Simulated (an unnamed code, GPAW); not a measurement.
## A Sn chain with an H atom bridging one bond: relaxation, then transmission at several levels

How well does a Sn chain with an H atom bridging one bond conduct once its atoms have relaxed, and how much do cheaper levels lose?

Calculated with GPAW 26.7.0 and the unnamed code; unnamed-code plane waves; relaxation of the junction with the lead ends held, in the first sound run; inputs show where later runs differ.

## Step 1: Set-up

The cell holds 13 atoms: 12 Sn and 1 H. Its edges and angles: a = 9.000 Å, b = 9.000 Å, c = 33.200 Å, α = 90.0°, β = 90.0°, γ = 90.0°. Regions: left lead, 6 atoms (6 Sn); channel, 1 atom (1 H); right lead, 6 atoms (6 Sn). Vacuum lies along a and b. The structure is stacked along c, and the current runs across the ab planes.

## Step 2: Relaxing the atoms

Transmission follows bond lengths closely, so the atoms between the held lead ends are relaxed first, from a slightly shaken start that lets symmetry break.

File input.yaml:

```yaml
crystal:
  lattice:
    - [9.0, 0.0, 0.0]
    - [0.0, 9.0, 0.0]
    - [0.0, 0.0, 33.2]
  atoms:
    - { symbol: Sn, position: [0.5, 0.5, 0.0414156627] }
    - { symbol: Sn, position: [0.5, 0.5, 0.124246988] }
    - { symbol: Sn, position: [0.5, 0.5, 0.2070783133] }
    - { symbol: Sn, position: [0.5, 0.5, 0.2899096386] }
    - { symbol: Sn, position: [0.5060891885, 0.4897388936, 0.3736066843] }
    - { symbol: Sn, position: [0.5002321241, 0.5043941667, 0.4559207493] }
    - { symbol: H, position: [0.5787336171, 0.5001058125, 0.4995335276] }
    - { symbol: Sn, position: [0.5019349497, 0.5014403562, 0.5441052656] }
    - { symbol: Sn, position: [0.4991756539, 0.5023981356, 0.6278954663] }
    - { symbol: Sn, position: [0.5, 0.5, 0.7100903614] }
    - { symbol: Sn, position: [0.5, 0.5, 0.7929216867] }
    - { symbol: Sn, position: [0.5, 0.5, 0.875753012] }
    - { symbol: Sn, position: [0.5, 0.5, 0.9585843373] }
kpoints:
  mp_grid: { grid: [1, 1, 3] }
hamiltonian:
  xc: pbe
scf:
  occupations: { method: fermi_dirac, width: 0.1 }
relax:
  f_tol: 0.03
  max_steps: 80
  constraints: [{ sites: [0, 1, 2, 3, 9, 10, 11, 12] }]
```

Run with:

```console
dft run input.yaml --threads 4 --pin off --max-ram 8192MiB --backend cpu --events-out ev --progress --plain --runs-dir out
```

Numbers of over 12 decimals in the logs are rounded to 6 here.

What it wrote:

```text
Engine: dft, aarch64-unknown-linux-gnu
Pseudopotentials: kind: paw
Pseudopotential: Sn, paw, valence charge 14, recommended cutoff 420 eV (normal), Sn.paw
Pseudopotential: H, paw, valence charge 1, recommended cutoff 420 eV (normal), H.paw
Functional definition: PBE
  parameter kappa = 0.804
  parameter beta = 0.066725
  exchange = pbe_x(kappa = kappa, mu = beta*pi^2/3)
  correlation = pbe_c(beta = beta)
Crystal: 13 atoms, lattice volume = 2689.200 Å³
Basis set: ecut = 420 eV, 52467 PW (Γ), exchange–correlation on 128×128×450 points (8 copies of the dense FFT grid, shifted against one another)
Bands: 102, of which v1, the nominal top of the filled ones, is band 85 counted from 1 (84 counted from 0)
Symmetry: 1 space group operations
Space group: P1 (ITA 1), of the structure as read, at distance tolerance 1.4e-4 Å
k-points: 2 of 3 (time reversal used)
Non-local potential: Sn, projectors of the file, l = 0: 2, l = 1: 2, l = 2: 2, l = 3: 2
Non-local potential: H, projectors of the file, l = 0: 2, l = 1: 1
PAW form: soft (Blöchl's): semilocal exchange-correlation on the pseudo side does not see the compensation charge
PAW one-centre angular grid: Sn, 590 points (default); XC on 64 Gauss nodes
PAW one-centre angular grid: H, 110 points (default); XC on 64 Gauss nodes
Initial density: superposition of atomic densities (neutral atoms: chi_scale 0, normalization atom), corrected by the library's trained network
Initial wavefunctions: pseudopotential atomic-orbital guess
Functional: x = pbe(κ = 0.804, μ = 0.219515), c = pbe(β = 0.066725)
SCF iter   1: F=—  HF=-72288.970819 eV  |F-HF|=—  |Δ(HF+E_count)|=         —  Δρ=1.48e-3  dr2=2.19e-1  ethr=1.77e-3  ⟨swp⟩=7.0  Hψ=763  notcnv=0
preconditioner: auto → LDOS  [metal: Δε(μ)=0.165 eV  Ē_g=5.159 eV  σ=0.100 eV  W_gap=0.35  n_scr=246 (ndim 8)  ℏωp=4.9 eV  f_vac=0.717  D(μ)=12.92/eV (n_scr^D=36)  β→1.0]
SCF iter   2: F=—  HF=-72288.967139 eV  |F-HF|=—  |Δ(HF+E_count)|=   3.68e-3  Δρ=6.08e-4  dr2=2.19e-2  ethr=1.30e-4  ⟨swp⟩=3.0  Hψ=320  notcnv=0
SCF iter   3: F=—  HF=-72288.968333 eV  |F-HF|=—  |Δ(HF+E_count)|=   1.19e-3  Δρ=2.66e-4  dr2=2.58e-3  ethr=1.29e-5  ⟨swp⟩=2.0  Hψ=374  notcnv=0
SCF iter   4: F=—  HF=-72288.967954 eV  |F-HF|=—  |Δ(HF+E_count)|=   3.78e-4  Δρ=8.45e-5  dr2=3.12e-4  ethr=1.53e-6  ⟨swp⟩=2.0  Hψ=374  notcnv=0
SCF iter   5: F=—  HF=-72288.968002 eV  |F-HF|=—  |Δ(HF+E_count)|=   4.78e-5  Δρ=2.85e-5  dr2=2.91e-5  ethr=1.85e-7  ⟨swp⟩=2.0  Hψ=375  notcnv=0
SCF iter   6: F=-72288.968006 eV  HF=-72288.968007 eV  |F-HF|=1.54e-6  |Δ(HF+E_count)|=   5.05e-6  Δρ=5.88e-6  dr2=3.35e-6  ethr=1.33e-8  ⟨swp⟩=5.0  Hψ=648  notcnv=0
SCF 1 converged in 6 iterations: F = -72288.968006 eV  dr2 = 3.35e-6
  greatest PAW one-centre occupation: 0.991 electrons in one spin orbital (limit 2), on the Sn atom at site 4 (counted from 0), in its partial waves of l = 2
relax step   1: F+E_penalty+E_count = -72288.96800568 eV  Δ(F+E_penalty+E_count) = +0.000e0 eV  max|allowed force component| = 3.710e0 eV/Å  Δτ_max = 0.0000 Å  (6 SCF iters, dr2 threshold 2.25e-5 eV, accepted)
Initial density: handed on by an earlier stage of this run
Initial wavefunctions: those handed on with the density
iter 1 solved again at ethr=1.32e-4 eV; its pass at ethr=3.10e-3 eV (dr2=2.23e-1 eV) is discarded
SCF iter   1: F=—  HF=-72289.981265 eV  |F-HF|=—  |Δ(HF+E_count)|=         —  Δρ=2.24e-3  dr2=2.22e-1  ethr=1.32e-4  ⟨swp⟩=2.0  Hψ=721  notcnv=0
preconditioner: auto → LDOS  [metal: Δε(μ)=0.100 eV  Ē_g=5.433 eV  σ=0.100 eV  W_gap=0.23  n_scr=246 (ndim 8)  ℏωp=5.0 eV  f_vac=0.709  D(μ)=12.99/eV (n_scr^D=36)  β→1.0]
SCF iter   2: F=—  HF=-72289.953294 eV  |F-HF|=—  |Δ(HF+E_count)|=   2.80e-2  Δρ=4.79e-4  dr2=1.17e-2  ethr=1.31e-4  ⟨swp⟩=2.0  Hψ=262  notcnv=0
SCF iter   3: F=—  HF=-72289.953476 eV  |F-HF|=—  |Δ(HF+E_count)|=   1.82e-4  Δρ=3.24e-4  dr2=5.17e-3  ethr=6.90e-6  ⟨swp⟩=3.0  Hψ=377  notcnv=0
SCF iter   4: F=—  HF=-72289.952343 eV  |F-HF|=—  |Δ(HF+E_count)|=   1.13e-3  Δρ=9.17e-5  dr2=5.39e-4  ethr=3.06e-6  ⟨swp⟩=2.0  Hψ=351  notcnv=0
SCF iter   5: F=-72289.952299 eV  HF=-72289.952318 eV  |F-HF|=1.83e-5  |Δ(HF+E_count)|=   2.57e-5  Δρ=2.69e-5  dr2=2.86e-5  ethr=5.92e-8  ⟨swp⟩=4.0  Hψ=932  notcnv=0
SCF 2 converged in 5 iterations: F = -72289.952299 eV  dr2 = 2.86e-5
  greatest PAW one-centre occupation: 0.991 electrons in one spin orbital (limit 2), on the Sn atom at site 7 (counted from 0), in its partial waves of l = 2
relax step   2: F+E_penalty+E_count = -72289.95229929 eV  Δ(F+E_penalty+E_count) = -9.843e-1 eV  max|allowed force component| = 1.681e0 eV/Å  Δτ_max = 0.1945 Å  (5 SCF iters, dr2 threshold 1.00e-4 eV, accepted)
SCF iter   1: F=—  HF=-72290.379968 eV  |F-HF|=—  |Δ(HF+E_count)|=         —  Δρ=1.55e-3  dr2=2.06e-1  ethr=1.35e-3  ⟨swp⟩=6.0  Hψ=496  notcnv=0
preconditioner: auto → LDOS  [metal: Δε(μ)=0.135 eV  Ē_g=5.411 eV  σ=0.100 eV  W_gap=0.30  n_scr=246 (ndim 8)  ℏωp=5.0 eV  f_vac=0.709  D(μ)=12.98/eV (n_scr^D=36)  β→1.0]
SCF iter   2: F=—  HF=-72290.363433 eV  |F-HF|=—  |Δ(HF+E_count)|=   1.65e-2  Δρ=4.33e-4  dr2=1.75e-2  ethr=1.22e-4  ⟨swp⟩=2.0  Hψ=273  notcnv=0
SCF iter   3: F=—  HF=-72290.363485 eV  |F-HF|=—  |Δ(HF+E_count)|=   5.18e-5  Δρ=2.24e-4  dr2=2.72e-3  ethr=1.04e-5  ⟨swp⟩=2.0  Hψ=371  notcnv=0
SCF iter   4: F=—  HF=-72290.362910 eV  |F-HF|=—  |Δ(HF+E_count)|=   5.76e-4  Δρ=4.86e-5  dr2=9.67e-5  ethr=1.61e-6  ⟨swp⟩=2.0  Hψ=372  notcnv=0
SCF iter   5: F=-72290.362948 eV  HF=-72290.362951 eV  |F-HF|=2.80e-6  |Δ(HF+E_count)|=   4.17e-5  Δρ=1.60e-5  dr2=1.36e-5  ethr=5.72e-8  ⟨swp⟩=5.0  Hψ=628  notcnv=0
SCF 3 converged in 5 iterations: F = -72290.362948 eV  dr2 = 1.36e-5
relax step   3: F+E_penalty+E_count = -72290.36294848 eV  Δ(F+E_penalty+E_count) = -4.106e-1 eV  max|allowed force component| = 5.856e-1 eV/Å  Δτ_max = 0.1949 Å  (5 SCF iters, dr2 threshold 1.00e-4 eV, accepted)
[...]
relax step   4: F+E_penalty+E_count = -72290.47493029 eV  Δ(F+E_penalty+E_count) = -1.120e-1 eV  max|allowed force component| = 3.987e-1 eV/Å  Δτ_max = 0.1979 Å  (6 SCF iters, dr2 threshold 4.16e-5 eV, accepted)
[...]
relax step   5: F+E_penalty+E_count = -72290.57791403 eV  Δ(F+E_penalty+E_count) = -1.030e-1 eV  max|allowed force component| = 1.755e-1 eV/Å  Δτ_max = 0.1953 Å  (5 SCF iters, dr2 threshold 1.93e-5 eV, accepted)
[...]
relax step   6: F+E_penalty+E_count = -72290.65229703 eV  Δ(F+E_penalty+E_count) = -7.438e-2 eV  max|allowed force component| = 1.350e-1 eV/Å  Δτ_max = 0.1953 Å  (6 SCF iters, dr2 threshold 5.96e-6 eV, accepted)
[...]
relax step   7: F+E_penalty+E_count = -72290.69759050 eV  Δ(F+E_penalty+E_count) = -4.529e-2 eV  max|allowed force component| = 5.401e-2 eV/Å  Δτ_max = 0.1943 Å  (6 SCF iters, dr2 threshold 3.53e-6 eV, accepted)
[...]
relax step   8: F+E_penalty+E_count = -72290.70214997 eV  Δ(F+E_penalty+E_count) = -4.559e-3 eV  max|allowed force component| = 1.947e-2 eV/Å  Δτ_max = 0.0947 Å  (7 SCF iters, accepted)
[...]
relax step   9: F+E_penalty+E_count = -72290.70294408 eV  Δ(F+E_penalty+E_count) = -7.941e-4 eV  max|allowed force component| = 1.224e-2 eV/Å  Δτ_max = 0.0549 Å  (6 SCF iters, accepted)
SCF iter   1: F=—  HF=-72290.703302 eV  |F-HF|=—  |Δ(HF+E_count)|=         —  Δρ=2.54e-4  dr2=1.41e-3  ethr=8.03e-6  ⟨swp⟩=4.0  Hψ=563  notcnv=0
preconditioner: auto → LDOS  [metal: Δε(μ)=0.123 eV  Ē_g=5.274 eV  σ=0.100 eV  W_gap=0.28  n_scr=246 (ndim 8)  ℏωp=5.0 eV  f_vac=0.705  D(μ)=14.81/eV (n_scr^D=42)  β→1.0]
SCF iter   2: F=—  HF=-72290.703143 eV  |F-HF|=—  |Δ(HF+E_count)|=   1.59e-4  Δρ=7.25e-5  dr2=2.61e-4  ethr=8.32e-7  ⟨swp⟩=2.5  Hψ=400  notcnv=0
SCF iter   3: F=—  HF=-72290.703129 eV  |F-HF|=—  |Δ(HF+E_count)|=   1.37e-5  Δρ=3.69e-5  dr2=6.58e-5  ethr=1.55e-7  ⟨swp⟩=2.0  Hψ=371  notcnv=0
SCF iter   4: F=—  HF=-72290.703150 eV  |F-HF|=—  |Δ(HF+E_count)|=   2.10e-5  Δρ=7.15e-6  dr2=3.03e-6  ethr=3.89e-8  ⟨swp⟩=2.0  Hψ=370  notcnv=0
SCF iter   5: F=—  HF=-72290.703151 eV  |F-HF|=—  |Δ(HF+E_count)|=   5.38e-7  Δρ=3.38e-6  dr2=6.19e-7  ethr=1.79e-9  ⟨swp⟩=2.0  Hψ=381  notcnv=0
SCF iter   6: F=-72290.703151 eV  HF=-72290.703151 eV  |F-HF|=8.15e-9  |Δ(HF+E_count)|=   6.07e-8  Δρ=7.74e-7  dr2=2.80e-8  ethr=5.92e-11  ⟨swp⟩=4.0  Hψ=903  notcnv=0
SCF 10 converged in 6 iterations: F = -72290.703151 eV  dr2 = 2.80e-8
relax step  10: F+E_penalty+E_count = -72290.70315078 eV  Δ(F+E_penalty+E_count) = -2.067e-4 eV  max|allowed force component| = 8.079e-3 eV/Å  Δτ_max = 0.0302 Å  (6 SCF iters, accepted)
SCF converged after 6 iterations
Free energy (F): -72290.703151 eV
Harris-Foulkes:  -72290.703151 eV  (|F-HF|=8.15e-9)
Internal energy: -72290.219222 eV  (E = F + TS)
E sigma→0 (E₀):  -72290.461186 eV
Entropy (-TS):   -0.483929 eV (-37.225 meV/atom)
Fermi energy:    -2.541380 eV
--- Per-component energies (eV) ---
  E_band       = -3173.092260
  E_kinetic    = 2229.856721
  E_local      = -33863.663562  (includes V_loc(G=0)·N_el)
  E_nonlocal   = -390.998550
  E_hartree    = 17111.556630
  E_xc         = -4582.577968
  E_vxc        = -1137.598645  (∫ρ·V_xc dr)
  E_paw        = -49616.935245  (= ΣΔE_a)
  E_vpaw       = -4233.796642  (= ΣTr[D̂ρ^β])
  E_aug_tail   = -0.001090  (compensation charges beyond the density's cutoff)
  E_ewald      = -3177.456158
  E_smearing   = -0.483929  (= −TS)
  E_closure    = 0.000000  (closes the sum)
  Σ components = -72290.703151   (vs F -72290.703151, Δ=0.00e0)
--- Forces (eV/Å), atoms counted from 1 ---
  atom   1  Sn     0.00477049    -0.00068226    -0.06425250
  atom   2  Sn     0.01992400    -0.00495637    -0.03653167
  atom   3  Sn    -0.01308904     0.00282183     0.20844699
  atom   4  Sn    -0.01644273     0.00382093     0.47502406
  atom   5  Sn    -0.00156925     0.00034793     0.00493124
  atom   6  Sn    -0.00063919    -0.00139126    -0.00473963
  atom   7  H      0.00496477     0.00013882     0.00295258
  atom   8  Sn     0.00037126     0.00030701    -0.00506377
  atom   9  Sn    -0.00367655     0.00149910     0.00807866
  atom  10  Sn     0.00968357    -0.00302596    -0.51415109
  atom  11  Sn    -0.02106955     0.00261109    -0.17282955
  atom  12  Sn     0.00224097     0.00108758     0.07171358
  atom  13  Sn     0.01451307    -0.00257977     0.02640325
  max |Σ_I F_I| component: 1.82e-5 eV/Å
--- Relaxed structure (10 steps of the walk, 10 accepted, 0 SCFs on fresh bases) ---
  F+E_penalty+E_count = -72290.70315078 eV   max|allowed force component| = 8.079e-3 eV/Å
  atoms:
    - { symbol: Sn, position: [0.5, 0.5, 0.0414156627] }
    - { symbol: Sn, position: [0.5, 0.5, 0.124247] }
    - { symbol: Sn, position: [0.5, 0.5, 0.2070783133] }
    - { symbol: Sn, position: [0.5, 0.5, 0.2899096386] }
    - { symbol: Sn, position: [0.592243, 0.482369, 0.371386] }
    - { symbol: Sn, position: [0.448760, 0.513917, 0.454732] }
    - { symbol: H, position: [0.603870, 0.480124, 0.497462] }
    - { symbol: Sn, position: [0.444326, 0.501027, 0.539580] }
    - { symbol: Sn, position: [0.572019, 0.488995, 0.627218] }
    - { symbol: Sn, position: [0.5, 0.5, 0.7100903614] }
    - { symbol: Sn, position: [0.5, 0.5, 0.7929216867] }
    - { symbol: Sn, position: [0.5, 0.5, 0.875753012] }
    - { symbol: Sn, position: [0.5, 0.5, 0.958584] }
```

Wall time 1.9 min (4 threads of Arm Neoverse V1, shared host); peak memory 2.6 GiB.

Step by step:

| step | energy less that of the first step (eV) | largest force component (eV/Å) |
| --- | --- | --- |
| 1 | 0.0000 | 3.7101 |
| 2 | -0.9843 | 1.6809 |
| 3 | -1.3949 | 0.5856 |
| 4 | -1.5069 | 0.3987 |
| 5 | -1.6099 | 0.1755 |
| 6 | -1.6843 | 0.1350 |
| 7 | -1.7296 | 0.0540 |
| 8 | -1.7341 | 0.0195 |
| 9 | -1.7349 | 0.0122 |
| 10 | -1.7351 | 0.0081 |

The atoms that moved most (Å):

| atom | dx | dy | dz | length |
| --- | --- | --- | --- | --- |
| Sn5 | 0.775 | -0.066 | -0.074 | 0.782 |
| Sn9 | 0.656 | -0.121 | -0.022 | 0.667 |
| Sn8 | -0.518 | -0.004 | -0.150 | 0.540 |
| Sn6 | -0.463 | 0.086 | -0.039 | 0.473 |
| H7 | 0.226 | -0.180 | -0.069 | 0.297 |

Final coordinates:

```cif
data_structure
_symmetry_space_group_name_H-M 'P 1'
_symmetry_Int_Tables_number 1
_cell_length_a 9.0000
_cell_length_b 9.0000
_cell_length_c 33.2000
_cell_angle_alpha 90.000
_cell_angle_beta 90.000
_cell_angle_gamma 90.000
_cell_volume 2689.20
loop_
_atom_site_label
_atom_site_type_symbol
_atom_site_fract_x
_atom_site_fract_y
_atom_site_fract_z
_atom_site_occupancy
Sn1 Sn 0.50000 0.50000 0.04142 1
Sn2 Sn 0.50000 0.50000 0.12425 1
Sn3 Sn 0.50000 0.50000 0.20708 1
Sn4 Sn 0.50000 0.50000 0.28991 1
Sn5 Sn 0.59224 0.48237 0.37139 1
Sn6 Sn 0.44876 0.51392 0.45473 1
H7 H 0.60387 0.48012 0.49746 1
Sn8 Sn 0.44433 0.50103 0.53958 1
Sn9 Sn 0.57202 0.48899 0.62722 1
Sn10 Sn 0.50000 0.50000 0.71009 1
Sn11 Sn 0.50000 0.50000 0.79292 1
Sn12 Sn 0.50000 0.50000 0.87575 1
Sn13 Sn 0.50000 0.50000 0.95858 1
```

This step gave:

```
free energy         : -72290.7032 eV
smearing term TS    : 0.4839 eV
symmetry operations : 1
```

The relaxation lowered the energy of the cell by 1.74 eV.

(Part 1 of 3 ends here.)

[Logs are printed without paths, hosts, clocks, repeated set-up lines and the standing remarks that a program may print on its own settings, such as how far it seeks lower states.]

[Hosts, paths, dates, database ids (printed as entryN), source tags and the programs' standing remarks are cut or masked in the printed files.]
